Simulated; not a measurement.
Entries from a set of simulations; values are calculated unless marked as measured.

BN (F-43m):Co_B (0), core-level shifts. The cell holds 64 atoms: 31 B, 32 N and 1 Co. Cell: a = 7.249 Å, b = 7.249 Å, c = 7.249 Å, α = 90.0°, β = 90.0°, γ = 90.0°. It derives from BN (space group F-43m). Nearest the centre at fractional (0.500, 0.500, 0.500): Co57 at 0.01 Å, N31 at 1.78 Å, N8 at 1.78 Å, N46 at 1.79 Å, N53 at 1.79 Å, B27 at 2.58 Å, B12 at 2.59 Å, B28 at 2.59 Å. The calculation used plane-wave PAW DFT, PBE; core-level binding energies by total-energy differences with a full core hole, atom by atom, with cutoff 420 eV, 1×1×1 k-mesh, smearing width 0.01 eV, host energy dense -271.138 eV/atom, host miss at planned k 0.0406349 eV/atom, planned k 1x1x1 Gamma-centred, labelled N_a: 38, B_b: 0, Co_c: 56, N_d: 30, B_e: 26, N_f: 13, B_g: 24, PAW set soft 2, cell from the host's, relaxed in a run of its own. The shift of N 1s on N31, 1.8 Å from the centre is -0.80 eV. The shift of B 1s on B27, 2.6 Å from the centre is -0.15 eV. The shift of B 1s on B25, 3.6 Å from the centre is -0.05 eV. The shift of N 1s on N14, 3.0 Å from the centre is +0.01 eV. It took 1 run, 63 s in all on 4 threads of Arm Neoverse V1, shared host (the runs of this entry). The largest shift is -0.80 eV, on N31: a lower binding energy, as for an atom that has gained charge or whose hole is screened by the defect's electrons. Total-energy differences hold the final-state screening. The far atom is only some ångströms off, so it stands for the bulk roughly; holes see their images. In doubt: the core-hole state may not be the lowest, which bears on core levels. The run is spin-polarised, with a total moment of 2.00 μB a cell (absolute 2.09). One k-point samples the zone, so gaps and level spacings can miss the band edges. The program's warnings: stability check not made. What this leaves open: sampling at the zone centre alone can move energies of charged and open-shell states by tenths of an eV or more in cells of this size; the images are only 7.2 Å apart; PBE makes the gap too small and tends to spread out bound carriers.

[Hosts, paths, dates, database ids (printed as entryN), source tags and the programs' standing remarks are cut or masked in the printed files.]
